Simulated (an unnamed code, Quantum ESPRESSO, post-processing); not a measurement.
# Charging Hf(0001), 4 layers, one monolayer of H on top sites, part 4 of 6

Wanted: the capacitance of Hf(0001), 4 layers, one monolayer of H on top sites by the effective screening medium.

Quantum ESPRESSO 7.5; plane-wave DFT, PBE, GBRV ultrasoft pseudopotentials; geometry by the unnamed code with PAW datasets.

So far. Step 5 (Self-consistent run): The electrode's potential over the Fermi level goes from 5.098 to 6.385 eV, the far face's from 4.413 to 4.408 eV. Step 6 (Ground state: charge 0.0133 e): The electrode's potential over the Fermi level goes from 6.385 to 7.679 eV, the far face's from 4.408 to 4.410 eV.

**7. Ground state: charge 0.0266 e**

q4.in reads:

```
&control
  prefix = 'q4'
  outdir = './out'
  pseudo_dir = './pseudo'
  calculation = 'scf'
  tprnfor = .true.
/
&system
  ibrav = 0
  nat = 5
  ntyp = 2
  ecutwfc = 40
  ecutrho = 200
  occupations = 'smearing'
  smearing = 'mv'
  degauss = 0.02
  assume_isolated = 'esm'
  esm_bc = 'bc3'
  tot_charge = 0.0266
/
&electrons
  conv_thr = 1e-08
  mixing_beta = 0.4
  electron_maxstep = 120
  mixing_mode = 'local-TF'
  startingpot = 'file'
/
ATOMIC_SPECIES
  Hf  178.4900  hf_pbe_v1.uspp.F.UPF
  H   1.0080  h_pbe_v1.4.uspp.F.UPF
CELL_PARAMETERS angstrom
  3.19999999999411 0.00000000000000 0.00000000000000
  1.59999999999705 2.77128129210510 0.00000000000000
  0.00000000000000 0.00000000000000 25.59360000000000
ATOMIC_POSITIONS crystal
  Hf  0.666666666667 0.666666666667 -0.070281200908
  Hf  0.000000000000 0.000000000000 0.028618524092
  Hf  0.666666666667 0.666666666667 0.128087271376
  Hf  0.000000000000 0.000000000000 0.229405750978
  H   0.000000000000 0.000000000000 0.302370473226
K_POINTS automatic
  12 12 1 0 0 0
```

The run is started by

```
$ cp -r out/q3.save out/q4.save
$ OMP_NUM_THREADS=1 mpirun -n 4 pw.x -nk 4 -in q4.in > q4.out
```

Log:

```text
[banner, memory and clock lines left out]
Program PWSCF v.7.5 starts
[...]
Message from routine setup:
[...]
number of electrons       =        48.97
     number of Kohn-Sham states=           29
     kinetic-energy cutoff     =      40.0000  Ry
     charge density cutoff     =     200.0000  Ry
[...]
number of k points=    19  Marzari-Vanderbilt smearing, width (Ry)=  0.0200
[...]
Dense  grid:    73183 G-vectors     FFT dimensions: (  27,  27, 225)
[...]
The initial density is read from file :
[...]
negative rho (up, down):  4.420E-01 0.000E+00
     Starting wfcs are   53 randomized atomic wfcs
[...]
negative rho (up, down):  4.427E-01 0.000E+00
[...]
estimated scf accuracy    <       2.45221554 Ry
[...]
negative rho (up, down):  4.428E-01 0.000E+00
[...]
estimated scf accuracy    <       0.21959288 Ry
[...]
negative rho (up, down):  4.426E-01 0.000E+00
[...]
estimated scf accuracy    <       0.02671149 Ry
[...]
negative rho (up, down):  4.423E-01 0.000E+00
[...]
estimated scf accuracy    <       0.00917560 Ry
[...]
negative rho (up, down):  4.422E-01 0.000E+00
[...]
estimated scf accuracy    <       0.01179108 Ry
[...]
negative rho (up, down):  4.421E-01 0.000E+00
[...]
estimated scf accuracy    <       0.00494608 Ry
[...]
negative rho (up, down):  4.421E-01 0.000E+00
[...]
estimated scf accuracy    <       0.00432840 Ry
[...]
negative rho (up, down):  4.421E-01 0.000E+00
[...]
estimated scf accuracy    <       0.00187746 Ry
[...]
negative rho (up, down):  4.420E-01 0.000E+00
[...]
estimated scf accuracy    <       0.00006721 Ry
[...]
negative rho (up, down):  4.420E-01 0.000E+00
[...]
estimated scf accuracy    <       0.00020569 Ry
[...]
negative rho (up, down):  4.420E-01 0.000E+00
[...]
estimated scf accuracy    <       0.00006446 Ry
[...]
negative rho (up, down):  4.419E-01 0.000E+00
[...]
estimated scf accuracy    <       0.00055008 Ry
[...]
negative rho (up, down):  4.419E-01 0.000E+00
[...]
estimated scf accuracy    <       0.00046734 Ry
[...]
negative rho (up, down):  4.420E-01 0.000E+00
[...]
estimated scf accuracy    <       0.00034860 Ry
[...]
negative rho (up, down):  4.420E-01 0.000E+00
[...]
estimated scf accuracy    <       0.00009128 Ry
[...]
negative rho (up, down):  4.421E-01 0.000E+00
[...]
estimated scf accuracy    <       0.00000328 Ry
[...]
negative rho (up, down):  4.420E-01 0.000E+00
[...]
estimated scf accuracy    <       0.00003138 Ry
[...]
negative rho (up, down):  4.421E-01 0.000E+00
[...]
estimated scf accuracy    <       0.00000436 Ry
[...]
negative rho (up, down):  4.421E-01 0.000E+00
[...]
estimated scf accuracy    <       0.00001635 Ry
[...]
negative rho (up, down):  4.421E-01 0.000E+00
[...]
estimated scf accuracy    <       0.00001231 Ry
[...]
negative rho (up, down):  4.421E-01 0.000E+00
[...]
estimated scf accuracy    <       0.00001010 Ry
[...]
negative rho (up, down):  4.421E-01 0.000E+00
[...]
estimated scf accuracy    <       0.00001397 Ry
[...]
negative rho (up, down):  4.421E-01 0.000E+00
[...]
estimated scf accuracy    <       0.00001279 Ry
[...]
negative rho (up, down):  4.421E-01 0.000E+00
[...]
estimated scf accuracy    <       0.00001140 Ry
[...]
negative rho (up, down):  4.421E-01 0.000E+00
[...]
estimated scf accuracy    <       0.00001277 Ry
[...]
negative rho (up, down):  4.421E-01 0.000E+00
[...]
estimated scf accuracy    <       0.00000056 Ry
[...]
negative rho (up, down):  4.421E-01 0.000E+00
[...]
estimated scf accuracy    <       0.00000029 Ry
[...]
negative rho (up, down):  4.421E-01 0.000E+00
[...]
estimated scf accuracy    <       0.00000013 Ry
[...]
negative rho (up, down):  4.421E-01 0.000E+00
[...]
estimated scf accuracy    <       0.00000068 Ry
[...]
negative rho (up, down):  4.421E-01 0.000E+00
[...]
the Fermi energy is    -8.9792 ev
!    total energy              =    -636.82626391 Ry
     estimated scf accuracy    <          7.6E-09 Ry
     smearing contrib. (-TS)   =      -0.00193899 Ry
     internal energy E=F+TS    =    -636.82432491 Ry
[...]
one-electron contribution =  -32263.12400295 Ry
     hartree contribution      =   16106.74971411 Ry
     xc contribution           =    -303.31412607 Ry
     ewald contribution        =   15822.86408999 Ry
     convergence has been achieved in  30 iterations
     negative rho (up, down):  4.421E-01 0.000E+00
[...]
Total force =     0.029202     Total SCF correction =     0.000197
[...]
```

Read from the output:

```
Fermi energy                                                   : -8.979 eV
vacuum line at the lower end of the cell, over the Fermi level : 4.413 eV
slope of the potential above                                   : 0.5425 eV/Å
vacuum line at the upper end of the cell, over the Fermi level : 8.979 eV
```

The electrode's potential over the Fermi level goes from 7.679 to 8.979 eV, the far face's from 4.410 to 4.413 eV.

**8. Self-consistent run: charge 0.0532 e**

q5.in, as its differences from the input of step 7:

```diff
@@ -1,3 +1,3 @@
 &control
-  prefix = 'q4'
+  prefix = 'q5'
   outdir = './out'
@@ -18,3 +18,3 @@
   esm_bc = 'bc3'
-  tot_charge = 0.0266
+  tot_charge = 0.0532
 /
```

The run is started by

```
$ cp -r out/q4.save out/q5.save
$ OMP_NUM_THREADS=1 mpirun -n 4 pw.x -nk 4 -in q5.in > q5.out
```

Log:

```text
[banner, memory and clock lines left out]
Program PWSCF v.7.5 starts
[...]
Message from routine setup:
[...]
number of electrons       =        48.95
     number of Kohn-Sham states=           29
     kinetic-energy cutoff     =      40.0000  Ry
     charge density cutoff     =     200.0000  Ry
[...]
number of k points=    19  Marzari-Vanderbilt smearing, width (Ry)=  0.0200
[...]
Dense  grid:    73183 G-vectors     FFT dimensions: (  27,  27, 225)
[...]
The initial density is read from file :
[...]
negative rho (up, down):  4.419E-01 0.000E+00
     Starting wfcs are   53 randomized atomic wfcs
[...]
negative rho (up, down):  4.437E-01 0.000E+00
[...]
estimated scf accuracy    <      11.86559533 Ry
[...]
negative rho (up, down):  4.440E-01 0.000E+00
[...]
estimated scf accuracy    <       0.41602150 Ry
[...]
negative rho (up, down):  4.439E-01 0.000E+00
[...]
estimated scf accuracy    <       0.11075316 Ry
[...]
negative rho (up, down):  4.424E-01 0.000E+00
[...]
estimated scf accuracy    <       0.21002213 Ry
[...]
negative rho (up, down):  4.425E-01 0.000E+00
[...]
estimated scf accuracy    <       0.25949332 Ry
[...]
negative rho (up, down):  4.424E-01 0.000E+00
[...]
estimated scf accuracy    <       0.00692101 Ry
[...]
negative rho (up, down):  4.424E-01 0.000E+00
[...]
estimated scf accuracy    <       0.22556260 Ry
[...]
negative rho (up, down):  4.424E-01 0.000E+00
[...]
estimated scf accuracy    <       0.23597797 Ry
[...]
negative rho (up, down):  4.417E-01 0.000E+00
[...]
estimated scf accuracy    <       0.24105863 Ry
[...]
negative rho (up, down):  4.417E-01 0.000E+00
[...]
estimated scf accuracy    <       0.12193168 Ry
[...]
negative rho (up, down):  4.417E-01 0.000E+00
[...]
estimated scf accuracy    <       0.08801165 Ry
[...]
negative rho (up, down):  4.417E-01 0.000E+00
[...]
estimated scf accuracy    <       0.05690101 Ry
[...]
negative rho (up, down):  4.417E-01 0.000E+00
[...]
estimated scf accuracy    <       0.06535618 Ry
[...]
negative rho (up, down):  4.418E-01 0.000E+00
[...]
estimated scf accuracy    <       0.05622103 Ry
[...]
negative rho (up, down):  4.420E-01 0.000E+00
[...]
estimated scf accuracy    <       0.05048603 Ry
[...]
negative rho (up, down):  4.422E-01 0.000E+00
[...]
estimated scf accuracy    <       0.00442820 Ry
[...]
negative rho (up, down):  4.421E-01 0.000E+00
[...]
estimated scf accuracy    <       0.00093294 Ry
[...]
negative rho (up, down):  4.421E-01 0.000E+00
[...]
estimated scf accuracy    <       0.00146746 Ry
[...]
negative rho (up, down):  4.421E-01 0.000E+00
[...]
estimated scf accuracy    <       0.00195292 Ry
[...]
negative rho (up, down):  4.421E-01 0.000E+00
[...]
estimated scf accuracy    <       0.00237521 Ry
[...]
negative rho (up, down):  4.421E-01 0.000E+00
[...]
estimated scf accuracy    <       0.00330921 Ry
[...]
negative rho (up, down):  4.420E-01 0.000E+00
[...]
estimated scf accuracy    <       0.00313311 Ry
[...]
negative rho (up, down):  4.420E-01 0.000E+00
[...]
estimated scf accuracy    <       0.00315601 Ry
[...]
negative rho (up, down):  4.420E-01 0.000E+00
[...]
estimated scf accuracy    <       0.00145963 Ry
[...]
negative rho (up, down):  4.420E-01 0.000E+00
[...]
estimated scf accuracy    <       0.00048462 Ry
[...]
negative rho (up, down):  4.420E-01 0.000E+00
[...]
estimated scf accuracy    <       0.00006744 Ry
[...]
negative rho (up, down):  4.420E-01 0.000E+00
[...]
estimated scf accuracy    <       0.00003505 Ry
[...]
negative rho (up, down):  4.421E-01 0.000E+00
[...]
estimated scf accuracy    <       0.00002087 Ry
[...]
negative rho (up, down):  4.420E-01 0.000E+00
[...]
estimated scf accuracy    <       0.00005852 Ry
[...]
negative rho (up, down):  4.420E-01 0.000E+00
[...]
estimated scf accuracy    <       0.00003176 Ry
[...]
negative rho (up, down):  4.420E-01 0.000E+00
[...]
estimated scf accuracy    <       0.00000086 Ry
[...]
negative rho (up, down):  4.420E-01 0.000E+00
[...]
estimated scf accuracy    <       0.00000221 Ry
[...]
negative rho (up, down):  4.420E-01 0.000E+00
[...]
estimated scf accuracy    <       0.00000074 Ry
[...]
negative rho (up, down):  4.421E-01 0.000E+00
[...]
estimated scf accuracy    <       0.00000075 Ry
[...]
negative rho (up, down):  4.421E-01 0.000E+00
[...]
estimated scf accuracy    <       0.00000050 Ry
[...]
negative rho (up, down):  4.421E-01 0.000E+00
[...]
estimated scf accuracy    <       0.00000006 Ry
[...]
negative rho (up, down):  4.421E-01 0.000E+00
[...]
estimated scf accuracy    <       0.00000004 Ry
[...]
negative rho (up, down):  4.421E-01 0.000E+00
[...]
estimated scf accuracy    <       0.00000002 Ry
[...]
negative rho (up, down):  4.421E-01 0.000E+00
[...]
the Fermi energy is   -11.5949 ev
!    total energy              =    -636.80615071 Ry
     estimated scf accuracy    <          6.4E-09 Ry
     smearing contrib. (-TS)   =      -0.00172937 Ry
     internal energy E=F+TS    =    -636.80442134 Ry
[...]
one-electron contribution =  -32253.70262760 Ry
     hartree contribution      =   16097.33286787 Ry
     xc contribution           =    -303.29875161 Ry
     ewald contribution        =   15822.86408999 Ry
     convergence has been achieved in  39 iterations
     negative rho (up, down):  4.421E-01 0.000E+00
[...]
Total force =     0.028936     Total SCF correction =     0.000534
[...]
```

Numbers from this step:

```
Fermi energy                                                   : -11.59 eV
vacuum line at the lower end of the cell, over the Fermi level : 4.403 eV
slope of the potential above                                   : 1.085 eV/Å
vacuum line at the upper end of the cell, over the Fermi level : 11.59 eV
```

The electrode's potential over the Fermi level goes from 8.979 to 11.595 eV, the far face's from 4.413 to 4.403 eV.

Gauss's law asks for a slope of 180.95 q/A = 1.086 eV/Å in the gap; the run gives 1.085.

Each curve counts from the Fermi level of its own run.

The potential energy (potential at -0.0266 e) oscillates, so the rows of the table below give means over windows of 2.62 Å about each position, cut where the curve ends. Its maxima inside the range that stand out by 2 % of the span (Å: eV): -0.6: -0.448, 2.0: -0.552, 3.3: -7.07, 4.5: -0.420, 8.9: 5.76. Its minima: -2.2: -7.80, 1.0: -7.42, 3.0: -7.36, 3.6: -7.43, 6.3: -8.06.

The runs together. Table of potential energy by z; means over each step:

```tsv
z (Å)	potential at -0.0266 e (eV)	potential at -0.0133 e (eV)	potential at 0 e (eV)	potential at 0.0133 e (eV)	potential at 0.0266 e (eV)	potential at 0.0532 e (eV)
-11.43	4.40	4.41	4.41	4.41	4.41	4.40
-8.81	4.40	4.41	4.41	4.41	4.41	4.40
-6.19	4.39	4.40	4.39	4.39	4.40	4.39
-3.57	1.26	1.27	1.26	1.26	1.27	1.26
-0.95	-4.91	-4.90	-4.91	-4.91	-4.90	-4.91
1.67	-4.85	-4.85	-4.85	-4.85	-4.84	-4.85
4.29	-4.76	-4.76	-4.76	-4.76	-4.76	-4.76
6.91	-1.89	-1.87	-1.84	-1.82	-1.79	-1.75
9.53	5.42	5.83	6.24	6.65	7.08	7.94
12.15	4.37	5.37	6.39	7.41	8.43	10.5
```

**9. Potential against charge, and the capacitance**

Read from the output:

| Property | Result |
| --- | --- |
| mean capacitance (straight-line fit) | 1.854 μF/cm² |
| effective gap ε₀/C | 4.776 Å |

Table of electrode's potential less the Fermi level by charge of the slab:

```tsv
charge of the slab (1e13 e/cm²)	electrode's potential less the Fermi level (eV)
-3.00	3.82
-1.50	5.10
0.00	6.39
1.50	7.68
3.00	8.98
6.00	11.6
```

Table of differential capacitance by charge of the slab:

```tsv
charge of the slab (1e13 e/cm²)	differential capacitance (μF/cm²)
-2.25	1.88
-0.75	1.87
0.75	1.86
2.25	1.85
4.50	1.84
```

**10. Self-consistent run: constant Fermi level -4.5 eV**

GC-SCF turns the question round: the Fermi level is set (gcscf_mu, against the electrode) and the charge is found.

mu0.in, as its differences from the input of step 8:

```diff
@@ -1,3 +1,3 @@
 &control
-  prefix = 'q5'
+  prefix = 'mu0'
   outdir = './out'
@@ -18,10 +18,14 @@
   esm_bc = 'bc3'
-  tot_charge = 0.0532
+  lgcscf = .true.
+  gcscf_mu = -4.5
+  gcscf_conv_thr = 0.001
 /
 &electrons
-  conv_thr = 1e-08
-  mixing_beta = 0.4
-  electron_maxstep = 120
-  mixing_mode = 'local-TF'
-  startingpot = 'file'
+  conv_thr = 1e-09
+  mixing_beta = 0.2
+  electron_maxstep = 160
+  mixing_mode = 'TF'
+  diagonalization = 'rmm-davidson'
+  diago_rmm_conv = .false.
+  diago_full_acc = .true.
 /
```

The run is started by

```
$ OMP_NUM_THREADS=1 mpirun -n 4 pw.x -nk 4 -in mu0.in > mu0.out
```

Log:

```text
[banner, memory and clock lines left out]
Program PWSCF v.7.5 starts

          URL

     Message from routine iosys:
     eigenvalues have to be converged: diago_rmm_conv=.TRUE.
     Message from routine setup:
     using ibrav=0 with symmetry is DISCOURAGED, use correct ibrav instead

     G-vector sticks info

     bravais-lattice index     =            0
     lattice parameter (alat)  =       6.0471  a.u.
     unit-cell volume          =    1531.6466 (a.u.)^3
     number of atoms/cell      =            5
     number of atomic types    =            2
     number of electrons       =        49.00
     number of Kohn-Sham states=           30
     kinetic-energy cutoff     =      40.0000  Ry
     charge density cutoff     =     200.0000  Ry
     scf convergence threshold =      1.0E-09
     mixing beta               =       0.2000
     number of iterations used =            8  TF        mixing
     Exchange-correlation=  SLA  PW   PBX  PBC
                           (   1   4   3   4   0   0   0)

     Effective Screening Medium Method
     Boundary Conditions: Vacuum-Slab-Metal
     total charge in unit cell        =   0.0000
     grid points for fit at edges     =        4

     >>>>> Grand-Canonical SCF is activated <<<<<
     Initial Total Charge  =     0.000000 e
     Target Fermi Energy   =    -4.500000 eV
     Thr. of Fermi Energy  =     0.001000 eV
     Wave-shift of Kerker  =     0.400000 bohr^-1
     Wave-shift of Hartree =     1.500000 bohr^-1
     Mixing Rate of Fermi  =     0.050000

     celldm(1)=   6.047124  celldm(2)=   0.000000  celldm(3)=   0.000000
     celldm(4)=   0.000000  celldm(5)=   0.000000  celldm(6)=   0.000000

     crystal axes: (cart. coord. in units of alat)
               a(1) = (   1.000000   0.000000   0.000000 )
               a(2) = (   0.500000   0.866025   0.000000 )
               a(3) = (   0.000000   0.000000   7.998000 )

     reciprocal axes: (cart. coord. in units 2 pi/alat)
               b(1) = (  1.000000 -0.577350  0.000000 )
               b(2) = (  0.000000  1.154701  0.000000 )
               b(3) = (  0.000000  0.000000  0.125031 )

     PseudoPot. # 1 for Hf read from file:
     ./pseudo/hf_pbe_v1.uspp.F.UPF
     Pseudo is Ultrasoft + core correction, Zval = 12.0
     Generated by new atomic code, or converted to UPF format
     Using radial grid of  921 points,  8 beta functions with:
                l(1) =   0
                l(2) =   0
                l(3) =   0
                l(4) =   1
                l(5) =   1
                l(6) =   2
                l(7) =   2
                l(8) =   3
     Q(r) pseudized with  6 coefficients,  rinner =    1.200   1.200   1.200
                                                       1.200   1.200   1.200
                                                       1.200

[...]
5        H      tau(   5) = (   0.0000000   0.0000000   2.4183590  )

     number of k points=    19  Marzari-Vanderbilt smearing, width (Ry)=  0.0200
                       cart. coord. in units 2pi/alat
        k(    1) = (   0.0000000   0.0000000   0.0000000), wk =   0.0138889
        k(    2) = (   0.0000000   0.0962250   0.0000000), wk =   0.0833333
        k(    3) = (   0.0000000   0.1924501   0.0000000), wk =   0.0833333
        k(    4) = (   0.0000000   0.2886751   0.0000000), wk =   0.0833333
        k(    5) = (   0.0000000   0.3849002   0.0000000), wk =   0.0833333
        k(    6) = (   0.0000000   0.4811252   0.0000000), wk =   0.0833333
        k(    7) = (   0.0000000  -0.5773503   0.0000000), wk =   0.0416667
        k(    8) = (   0.0833333   0.1443376   0.0000000), wk =   0.0833333
        k(    9) = (   0.0833333   0.2405626   0.0000000), wk =   0.1666667
        k(   10) = (   0.0833333   0.3367877   0.0000000), wk =   0.1666667
        k(   11) = (   0.0833333   0.4330127   0.0000000), wk =   0.1666667
        k(   12) = (   0.0833333  -0.6254628   0.0000000), wk =   0.1666667
        k(   13) = (   0.1666667   0.2886751   0.0000000), wk =   0.0833333
        k(   14) = (   0.1666667   0.3849002   0.0000000), wk =   0.1666667
        k(   15) = (   0.1666667  -0.6735753   0.0000000), wk =   0.1666667
        k(   16) = (   0.1666667  -0.5773503   0.0000000), wk =   0.0833333
        k(   17) = (   0.2500000  -0.7216878   0.0000000), wk =   0.0833333
        k(   18) = (   0.2500000  -0.6254628   0.0000000), wk =   0.1666667
        k(   19) = (   0.3333333  -0.5773503   0.0000000), wk =   0.0277778

     Dense  grid:    73183 G-vectors     FFT dimensions: (  27,  27, 225)

     Smooth grid:    52239 G-vectors     FFT dimensions: (  25,  25, 200)

     Check: negative core charge=   -0.000018

     Initial potential from superposition of free atoms

     starting charge      41.0000, renormalised to      49.0000

     negative rho (up, down):  5.079E-01 0.000E+00
     Starting wfcs are   53 randomized atomic wfcs

     Self-consistent Calculation

     iteration #  1     ecut=    40.00 Ry     beta= 0.20
     Davidson diagonalization with overlap
     ethr =  1.00E-05,  avg # of iterations = 94.2

     negative rho (up, down):  4.805E-01 0.000E+00

     total energy              =    -601.58450154 Ry
     estimated scf accuracy    <       6.67233773 Ry

     total charge of GC-SCF    =      -0.04447208 e
     the Fermi energy          =     -15.38636550 eV
                        (error :      10.88636550 eV)

     iteration #  2     ecut=    40.00 Ry     beta= 0.20
     Davidson diagonalization with overlap
     ethr =  1.00E-05,  avg # of iterations = 88.5

     negative rho (up, down):  4.622E-01 0.000E+00

     total energy              =    -632.97958428 Ry
     estimated scf accuracy    <       4.59125079 Ry

     total charge of GC-SCF    =      -0.00732856 e
     the Fermi energy          =       8.52539159 eV
                        (error :      13.02539159 eV)

     iteration #  3     ecut=    40.00 Ry     beta= 0.20
     RMM-DIIS diagonalization

 %%%%%%%%%%%%%%%%%%%%%%%%%%%%%%%%%%%%%%%%%%%%%%%%%%%%%%%%%%%%%%%%%%%%%%%%%%%%%%
     Error in routine c_bands (1):
     too many bands are not converged
 %%%%%%%%%%%%%%%%%%%%%%%%%%%%%%%%%%%%%%%%%%%%%%%%%%%%%%%%%%%%%%%%%%%%%%%%%%%%%%

     stopping ...
[the rest left out]
```

The program stopped the run after its cycles had begun.

The message: “c_bands (1): too many bands are not converged”. The eigensolver gave up; a looser start, smaller mixing or the cg solver usually get past it.

(Continued in part 5 of 6.)

[Logs are printed without paths, hosts, clocks, repeated set-up lines and the standing remarks that a program may print on its own settings, such as how far it seeks lower states.]

[Hosts, paths, dates, database ids (printed as entryN), source tags and the programs' standing remarks are cut or masked in the printed files.]

[Maps of the electrostatic potential energy from the unnamed code leave out the sawtooth potential of an applied field or a dipole correction, so their vacuum need not be flat; planar profiles and work functions include it.]
